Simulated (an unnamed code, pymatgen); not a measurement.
# From a powder pattern to the unit cell

The list is the powder pattern of one crystalline phase, taken with Mo Kα1 X-rays, λ = 0.7093 Å. Its formula is MoH2. Its calculated density is 7.66 g/cm³.

The pattern is calculated, not measured: kinematic powder X-ray diffraction, neutral independent atoms without anomalous dispersion, Lorentz-polarisation factor of an unpolarised beam without monochromator (pymatgen; isotropic B of 0.45 Å² (Mo) and 0.87 Å² (H)). Listed are lines of intensity 2 or more between 0° and 80°.

```
2θ (°)      I
16.065  100.0
18.570   47.4
26.380   35.2
31.039   40.2
32.456   11.3
37.652    5.2
41.177   14.7
42.297   13.1
46.560    9.2
49.568    9.4
54.305    2.4
57.015    7.8
57.900    4.5
61.358    2.9
63.878    2.4
64.706    2.3
70.357    3.2
74.272    2.6
76.584    3.4
```

Q: What are the crystal system, the lattice parameters and the possible space groups?

Take 1/d² = (2 sin θ/λ)² for each line. The values are whole multiples N of one number, 0.051745 Å⁻², so the metric is cubic with N = h² + k² + l².

| 2θ (°) | 1/d² (Å⁻²) | N | hkl | a = d√N (Å) |
| --- | --- | --- | --- | --- |
| 16.065 | 0.15524 | 3 | 111 | 4.3960 |
| 18.570 | 0.20697 | 4 | 200 | 4.3962 |
| 26.380 | 0.41396 | 8 | 220 | 4.3961 |
| 31.039 | 0.56920 | 11 | 311 | 4.3961 |
| 32.456 | 0.62093 | 12 | 222 | 4.3961 |
| 37.652 | 0.82791 | 16 | 400 | 4.3961 |
| 41.177 | 0.98317 | 19 | 331 | 4.3960 |
| 42.297 | 1.03490 | 20 | 420 | 4.3961 |
| 46.560 | 1.24191 | 24 | 422 | 4.3960 |
| 49.568 | 1.39714 | 27 | 511, 333 | 4.3960 |
| 54.305 | 1.65583 | 32 | 440 | 4.3961 |
| 57.015 | 1.81107 | 35 | 531 | 4.3961 |
| 57.900 | 1.86283 | 36 | 442, 600 | 4.3961 |
| 61.358 | 2.06980 | 40 | 620 | 4.3961 |
| 63.878 | 2.22504 | 43 | 533 | 4.3961 |
| 64.706 | 2.27680 | 44 | 622 | 4.3961 |
| 70.357 | 2.63897 | 51 | 711, 551 | 4.3961 |
| 74.272 | 2.89771 | 56 | 642 | 4.3961 |
| 76.584 | 3.05295 | 59 | 731, 553 | 4.3961 |

Cell: a = 4.3961 Å; volume 85.0 Å³.

All indices obey h, k, l all odd or all even, so the lattice is face-centred (F). The space group sets no further condition on zones or rows. Absences alone leave F23, Fm-3, F432, F-43m and Fm-3m; intensities must choose among them.

Z = ρV/(1.6605 M) = 7.66 × 85.0/(1.6605 × 97.96) = 4.00, so Z = 4.

The structure behind the pattern is MoH₂ in Fm-3m (no. 225):

| site | atom | x | y | z |
| --- | --- | --- | --- | --- |
| 4a | Mo | 0 | 0 | 0 |
| 8c | H | 1/4 | 3/4 | 3/4 |

The structure is made up (other elements in a known structure type) and was relaxed with DFT (r2SCAN) in that symmetry; it need not be stable.

Measured cost of the runs behind these results (MoH2), all on 4 threads of Arm Neoverse V2, shared host:

| program | run | level | atoms | k-mesh | cutoff | wall time |
| --- | --- | --- | --- | --- | --- | --- |
| pymatgen | X-ray powder pattern | – | – | – | – | 1.1 s |
| unnamed code | cell relaxation | r2SCAN | 3 | 10×10×10 | 500 eV | 2.5 s |

[Logs are printed without paths, hosts, clocks, repeated set-up lines and the standing remarks that a program may print on its own settings, such as how far it seeks lower states.]

[A formula made up here can match a known compound.]
